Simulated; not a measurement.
# YC (built on the sites of a database entry of ScC): from the cell to its phonons, part 2 of 3

Aim: the vibrations of YC (built on the sites of a database entry of ScC), their spectra, and whether the structure is stable.

DFT PBEsol, scalar-relativistic, plane waves, PseudoDojo norm-conserving pseudopotentials.

So far. Step 3 (Relaxing to small forces for the phonons): The forces vanish by symmetry and the pressure is 0.000 GPa, within the tolerances set. The cell now holds 15.93 Å³/atom. The relaxed cell has a = 5.033 Å (conventional setting).

The structure was built from a prototype and need not be the compound's stable phase.

### 4. Linear response at the zone centre

The zone centre comes first: it holds the modes that light can see, as far as symmetry allows. No field response is asked, since the mesh shows no gap.

The input, input.yaml:

```yaml
crystal:
  lattice:
    - [0.0, 2.516373615, 2.516373615]
    - [2.516373615, 0.0, 2.516373615]
    - [2.516373615, 2.516373615, 0.0]
  atoms:
    - { symbol: "Y", position: [0.0, 0.0, 0.0] }
    - { symbol: C, position: [0.5, 0.5, 0.5] }
kpoints:
  mp_grid: { grid: [12, 12, 12] }
hamiltonian:
  xc: pbesol
  pseudopotentials: { kind: nc, accuracy: standard }
scf:
  occupations: { method: methfessel_paxton, width: 0.15 }
output:
  eigenvalues: true
phonons:
  method: dfpt
```

Command:

```
> dft run input.yaml --threads 4 --pin off --max-ram 7168MiB --backend cpu --events-out ev --progress --plain --runs-dir out
```

Numbers of over 12 decimals in the logs are rounded to 6 here.

The log of the run:

```text
[...]
Crystal: 2 atoms, lattice volume = 31.868 Å³
Basis set: ecut = 1115.666836 eV, 2733 PW (Γ), exchange–correlation on 80×80×80 points (8 copies of the dense FFT grid, shifted against one another)
Bands: 12, of which v1, the nominal top of the filled ones, is band 8 counted from 1 (7 counted from 0)
Symmetry: 48 space group operations
k-points: 163 of 1728 (irreducible under 8 space group operations, time reversal used)
[...]
SCF iter   1: F=—  HF=-1273.332868 eV  |F-HF|=—  |Δ(HF+E_count)|=         —  Δρ=4.02e-2  dr2=8.03e-1  ethr=3.10e-3  ⟨swp⟩=5.9  Hψ=12257  notcnv=0
[...]
SCF iter   9: F=-1273.160736 eV  HF=-1273.160736 eV  |F-HF|=4.55e-12  |Δ(HF+E_count)|=  7.28e-11  S|Δr|=    0.00e0  Δρ=1.93e-7  dr2=7.11e-12  ethr=1.00e-12  ⟨swp⟩=8.3  Hψ=11668  notcnv=0
SCF 1 converged in 9 iterations: F = -1273.160736 eV  dr2 = 7.11e-12
DFPT response loops at Γ: preconditioner auto → Kerker (q_TF=auto, 2.406 Å⁻¹) (partly filled bands, converged f_vac=0.000); β = 1.00, the filter's whole step (`scf.mixing.beta` (0.50) is not read by the response loops under this deck's `scf.mixing.preconditioner`; to damp them name `kerker` or `kerker_dos`, under which they read `scf.mixing.beta`, and type it under 1.00, their step now; both keys bind the ground state too); Broyden in place of MSR1
SCF converged after 9 iterations
[...]
Free energy (F): -1273.160736 eV
[...]
Internal energy: -1273.159038 eV  (E = F + TS)
E sigma→0 (E₀):  -1273.160311 eV
Entropy (-TS):   -0.001697 eV (-0.849 meV/atom)
Fermi energy:    10.627291 eV
[...]
--- Band table (eV; the first three rows and the last of 163) ---
  k-point 0: bands = [... 4 lower, 1.1133, 12.2242, 12.2242, 12.2242, 13.9503, 13.9503, 13.9503, 15.7052]
  k-point 1: bands = [... 4 lower, 1.2464, 11.6555, 11.8558, 11.8558, 14.1462, 14.1462, 14.1528, 16.1705]
  k-point 2: bands = [... 4 lower, 1.6176, 10.5545, 11.1530, 11.1530, 14.4382, 14.6144, 14.6144, 17.2570]
  k-point 162: bands = [... 4 lower, 2.5976, 9.5873, 9.9219, 9.9219, 15.3194, 15.3194, 18.5095, 18.9825]
--- Phonons (Γ-DFPT): 2 representative perturbations + reference, on 163 of 1728 k-points (Σ response iterations 6) ---
  k mesh reduced under 8 symmetry operations, with k and −k counted as one. Each operation leaves every solved perturbation unchanged. A smaller set is not used because it would not reduce the number of displacements times k-points to solve
  ASR residual: 2.267e-4 → 0.000e0 eV/Å²; symmetrization residual: 1.870e-6 eV/Å²
  ASR residual per site (eV/Å²): 1.25e-4 2.27e-4
  Γ frequencies (cm⁻¹): 0.00 0.00 0.00 358.00 358.00 358.00
  non-analytic LO–TO correction: not included (Born effective charges unavailable; polar crystals: no LO–TO splitting at Γ)
```

It took 40 s on 4 threads of Arm Neoverse N1, shared host; peak memory 0.85 GiB; 99 s of CPU time.

This step gave:

```
sum-rule residual before enforcement                    : 2.27e-4 eV/Å²
point group                                             : m-3m
highest optical mode at the zone centre (no LO-TO term) : 358 cm⁻¹
lowest optical zone-centre mode                         : 358 cm⁻¹
```

Patterns of degenerate modes are one choice out of their space. The modes at Γ (shares of kinetic energy by element, %):

```
mode  frequency (cm⁻¹)  symmetry  Y %  C %
   1               0.0  acoustic   88   12
   2               0.0  acoustic   88   12
   3               0.0  acoustic   88   12
   4             358.0       T1u   12   88
   5             358.0       T1u   12   88
   6             358.0       T1u   12   88
```

Displacements in mode 5 (358.0 cm⁻¹), the largest set to 1:
```
Y1   0.00  0.00 -0.14
C2   0.00  0.00  1.00
```

Before it was imposed, the acoustic sum rule was missed by 2.3e-4 eV/Å². Small misses are needed for a sound result but don't prove that mesh and cutoff are converged. The lowest optical mode is real, 358 cm⁻¹.

### 5. Phonons on a q mesh

Stability and thermal properties need the whole zone. Linear response on a 4×4×4 q mesh gives force constants as far as a supercell of that size would.

Edit input.yaml of step 4 so:

```diff
@@ -19 +19,8 @@
   method: dfpt
+  qmesh: [4, 4, 4]
+  temperatures: { t_max: 1000, t_step: 50 }
+  qpath:
+    path:
+      - [[0.0, 0.0, 0.0], [0.5, 0.0, 0.5], [0.625, 0.25, 0.625]]
+      - [[0.375, 0.375, 0.75], [0.0, 0.0, 0.0], [0.5, 0.5, 0.5], [0.5, 0.25, 0.75], [0.5, 0.0, 0.5]]
+    npoints: 10
```

The log of the run:

```text
[...]
Crystal: 2 atoms, lattice volume = 31.868 Å³
Basis set: ecut = 1115.666836 eV, 2733 PW (Γ), exchange–correlation on 80×80×80 points (8 copies of the dense FFT grid, shifted against one another)
Bands: 12, of which v1, the nominal top of the filled ones, is band 8 counted from 1 (7 counted from 0)
Symmetry: 48 space group operations
k-points: 72 of 1728
[...]
SCF iter   1: F=—  HF=-1273.332882 eV  |F-HF|=—  |Δ(HF+E_count)|=         —  Δρ=4.02e-2  dr2=8.03e-1  ethr=3.10e-3  ⟨swp⟩=5.9  Hψ=5420  notcnv=0
[...]
SCF iter   9: F=-1273.160736 eV  HF=-1273.160736 eV  |F-HF|=4.77e-12  |Δ(HF+E_count)|=  7.30e-11  S|Δr|=    0.00e0  Δρ=1.98e-7  dr2=7.67e-12  ethr=1.00e-12  ⟨swp⟩=8.3  Hψ=5115  notcnv=0
SCF 1 converged in 9 iterations: F = -1273.160736 eV  dr2 = 7.67e-12
phonons: the bands overlap, so this run is a metal and interpolates without the dipole-dipole term. If the crystal is really an insulator or semiconductor, its LO-TO splitting is missing
NSCF: frozen V_eff on 72 k-points
WARN: eigensolver did not converge in 5 slots of this pass, the one above among them; of largest residual over every band (k=21): 1 band(s) unlocked (lowest unlocked band 11, counted from 0; max residual 1.61e-4 eV among the unlocked bands, 1.61e-4 eV over every band); of lowest unlocked band (k=4): band 11
[...]
DFPT response loops at q = (0, 0, 0) (fractional): preconditioner auto → Kerker (q_TF=auto, 2.406 Å⁻¹) (partly filled bands, converged f_vac=0.000); β = 1.00, the filter's whole step (`scf.mixing.beta` (0.50) is not read by the response loops under this deck's `scf.mixing.preconditioner`; to damp them name `kerker` or `kerker_dos`, under which they read `scf.mixing.beta`, and type it under 1.00, their step now; both keys bind the ground state too); Broyden in place of MSR1
[...]
SCF converged after 9 iterations
[...]
Free energy (F): -1273.160736 eV
[...]
Internal energy: -1273.159038 eV  (E = F + TS)
E sigma→0 (E₀):  -1273.160311 eV
Entropy (-TS):   -0.001697 eV (-0.849 meV/atom)
Fermi energy:    10.627291 eV
[...]
--- Band table (eV; the first three rows and the last of 72) ---
  k-point 0: bands = [... 4 lower, 1.1133, 12.2242, 12.2242, 12.2242, 13.9503, 13.9503, 13.9503, 15.7052]
  k-point 1: bands = [... 4 lower, 1.2464, 11.6555, 11.8558, 11.8558, 14.1462, 14.1462, 14.1528, 16.1705]
  k-point 2: bands = [... 4 lower, 1.6176, 10.5545, 11.1530, 11.1530, 14.4382, 14.6144, 14.6144, 17.2570]
  k-point 71: bands = [... 4 lower, 2.5976, 9.5873, 9.9219, 9.9219, 15.3194, 15.3194, 18.5095, 18.9825]
--- Phonons (Γ-DFPT): 2 representative perturbations + reference (Σ response iterations 5) ---
  ASR residual: 2.344e-4 → 0.000e0 eV/Å²; symmetrization residual: 1.482e-7 eV/Å²
  ASR residual per site (eV/Å²): 1.28e-4 2.34e-4
  Γ frequencies (cm⁻¹): 0.00 0.00 0.00 358.00 358.00 358.00
--- Phonons (arbitrary-q DFPT): 8 irreducible q on the 4×4×4 mesh ---
  q = [0.0000, 0.0000, 0.0000] (star 1, of the zone-centre solve; hermiticity 5.94e-8, symmetrization 9.97e-15): 0.00 0.00 0.00 358.00 358.00 358.00
  q = [0.0000, 0.0000, 0.2500] (star 8, 2 solved perturbations on 936 of 1728 k-point pairs; hermiticity 1.04e-7, symmetrization 1.07e-13, the responses' own estimated error 2.4e-5 eV/Å²): 106.91 106.91 167.40 276.65 276.65 359.79
[...]
q = [0.0000, 0.2500, 0.2500] (star 6, 4 solved perturbations in 1608 linear systems a pass and spin channel, the states on 510 of 1728 k-point pairs; hermiticity 9.24e-8, symmetrization 7.30e-14, the responses' own estimated error 2.4e-5 eV/Å²): 104.08 104.08 180.70 336.25 336.25 336.71
[...]
sum rule: each row above includes the acoustic sum rule's correction from the zone centre's row sums; it moved no ω² by more than (2.30 cm⁻¹)²
  mesh force constants: q→R imaginary residual 3.06e-18; ASR residual 2.344e-4 → 0.000e0 eV/Å²; symmetrization residual 1.066e-14 eV/Å²
  interpolated dispersion: 62 rows × 6 modes
  density of states and harmonic sums: on the 24×24×24 q-mesh, interpolated from the force constants of a 4×4×4 supercell (no non-analytic term)
  largest difference from the sums on the solved wave vectors: F 1.27e-2 eV, S 1.67e-5 and C_V 4.19e-6 eV/K
  zero-point energy: 0.091856 eV/cell   skipped modes (ω ≤ 0): 3   left out of the sums: 3.62e-5 of the cell's modes: C_V's classical limit lies that fraction below 3 k_B per atom; for a crystal, a wire or a layer, F and S can be off by more, and a phonons.interpolated_qmesh denser along its periods is the remedy for the sampling
```

Wall time 11 min (4 threads); peak memory 4.6 GiB.

Numbers from this step:

| Quantity | Value |
| --- | --- |
| sum-rule residual before enforcement | 2.34e-4 eV/Å² |
| lowest frequency on the path | 0 cm⁻¹ |
| highest frequency on the path or at a solved wavevector | 455.7 cm⁻¹ |
| mean frequency | 247 cm⁻¹ |
| Debye temperature (second moment) | 492 K |
| logarithmic mean frequency | 226.5 cm⁻¹ |
| lowest mode on the q mesh (acoustic modes at Γ apart) | 104.1 cm⁻¹ |
| zero-point energy per atom | 45.93 meV |
| heat capacity at 300 K | 21.95 J/(mol atoms K) |
| vibrational entropy at 300 K | 24.46 J/(mol atoms K) |

Frequencies (cm⁻¹) solved at each irreducible wavevector; negative means imaginary. Frequencies by wavevector, by row:

```
q in reciprocal lattice units  star  mode 1  mode 2  mode 3  mode 4  mode 5  mode 6
                        0 0 0     1       0       0       0     358     358     358
                     0 0 0.25     8   106.9   106.9   167.4   276.6   276.6   359.8
                     0 0 -0.5     4   159.7   159.7     214   323.9   323.9   455.7
                  0 0.25 0.25     6   104.1   104.1   180.7   336.2   336.2   336.7
                  0 0.25 -0.5    24   145.6   170.4   213.3   295.4   297.8   403.1
                 0 0.25 -0.25    12   151.4     162   195.7   265.3   339.8   402.7
                  0 -0.5 -0.5     3   120.5   120.5   233.4   317.4   317.4   392.4
              0.25 -0.5 -0.25     6   158.5   194.3   194.3   266.3   348.1   348.1
```

Interpolated from a 4×4×4 q mesh. Phonon branches along the path, in cm⁻¹:

```
    point  branch 1  branch 2  branch 3  branch 4  branch 5  branch 6
        Γ         0         0         0       358       358       358
  halfway       104       104       181       336       336       337
        X       120       120       233       317       317       392
  halfway       125       144       229       305       305       389
        U       140       180       214       284       311       380
jump to K       140       180       214       284       311       380
  halfway       120       132       183       249       320       381
        Γ         0         0         0       358       358       358
  halfway       107       107       167       277       277       360
        L       160       160       214       324       324       456
  halfway       158       174       210       288       330       406
        W       158       194       194       266       348       348
  halfway       145       146       224       286       311       385
        X       120       120       233       317       317       392
```

The phonon branches as a text plot (rows in cm⁻¹):

```
    446 |                                       ****
    427 |                                      *    **
    408 |                    ***              *       *
    389 |         *********     *            *         *     ****
    370 |       **         **                           *   *
    351 |***               ****  ************            ***
    332 |  *********           *  ***    *       ********  *
    313 |   ***     **** **     **  *     *    ** ***       *****
    294 |               **                 *  *      **       *
    275 |                 *****   **        **         *******
    256 |                      ***
    237 |           ****                                       **
    218 |        ***    ***                     *******     ***
    199 |       *          *****              **       *****
    180 |      *         ****   *            *        ***  *
    161 |    **         *   ***  *          *  ***************
    142 |              * ***   *           *  *              **
    123 |   *   *********       * **         *                 **
    104 |      *                 *        * *
     85 |  * **                  ****      *
     66 |   *                     **     **
     47 | *                         **
     28 |  *                        **  **
      9 |**                          ****
         Γ           X  U|K            Γ         L        W     X
```

Tetrahedra on a 24×24×24 mesh, mean over bins of 5 cm-1. Interpolated from a 4×4×4 q mesh. Table of phonon density of states by wavenumber; read off at these points:

```
wavenumber (cm⁻¹)  phonon density of states (1/cm⁻¹/cell)
                2                                  1.0e-5
               18                                  3.2e-4
               32                                  8.6e-4
               48                                 0.00149
               68                                 0.00245
               82                                 0.00344
               98                                 0.00487
              112                                 0.00734
              128                                  0.0208
              142                                  0.0277
              158                                  0.0639
              178                                  0.0194
              192                                 0.00945
              208                                  0.0388
              222                                 0.00797
              238                                       0
              252                                  0.0022
              268                                  0.0160
              272                                  0.0316
              282                                  0.0251
              302                                  0.0186
              318                                  0.0355
              322                                  0.0373
              332                                  0.0193
              348                                  0.0120
              362                                 0.00578
              378                                  0.0120
              392                                  0.0271
              412                                 0.00797
              428                                 0.00402
              442                                   0.002
              458                                       0
```

The partial phonon density of states has structure finer than the step of the table below, so its rows give means over 20 cm⁻¹, whole bins alone (the curve runs from -10 to 478 cm⁻¹). Peaks (cm⁻¹: height): C 275.2: 0.0272, 321.2: 0.0322, 391.7: 0.0236; Y 155.6: 0.0575, 207.7: 0.0365.

Phonopy on the run's constants, 19x19x19 mesh, Gaussian sigma 3.5 cm-1. Interpolated from a 4×4×4 q mesh. Partial phonon density of states against wavenumber; means over each step; values in 1/cm⁻¹/cell:

```
wavenumber (cm⁻¹)        C        Y
                0   2.4e-6   2.7e-5
               20   4.8e-5   3.5e-4
               40   1.5e-4  0.00103
               60   2.6e-4  0.00177
               80   3.9e-4  0.00288
              100   5.7e-4  0.00478
              120  0.00136   0.0114
              140  0.00221   0.0254
              160  0.00136   0.0369
              180   6.2e-4   0.0171
              200   4.8e-4   0.0248
              220   2.1e-4   0.0152
              240   2.2e-4   7.2e-4
              260  0.00864   3.4e-4
              280   0.0237  0.00145
              300   0.0189  0.00160
              320   0.0291  0.00267
              340   0.0143  0.00101
              360  0.00707   3.0e-4
              380   0.0144   1.7e-4
              400   0.0174   1.0e-4
              420  0.00595   1.3e-5
              440  0.00243        0
              460   2.6e-4        0
```

[end of part 2 of 3]

[Logs are printed without paths, hosts, clocks, repeated set-up lines and the standing remarks that a program may print on its own settings, such as how far it seeks lower states.]

[Hosts, paths, dates, database ids (printed as entryN), source tags and the programs' standing remarks are cut or masked in the printed files.]
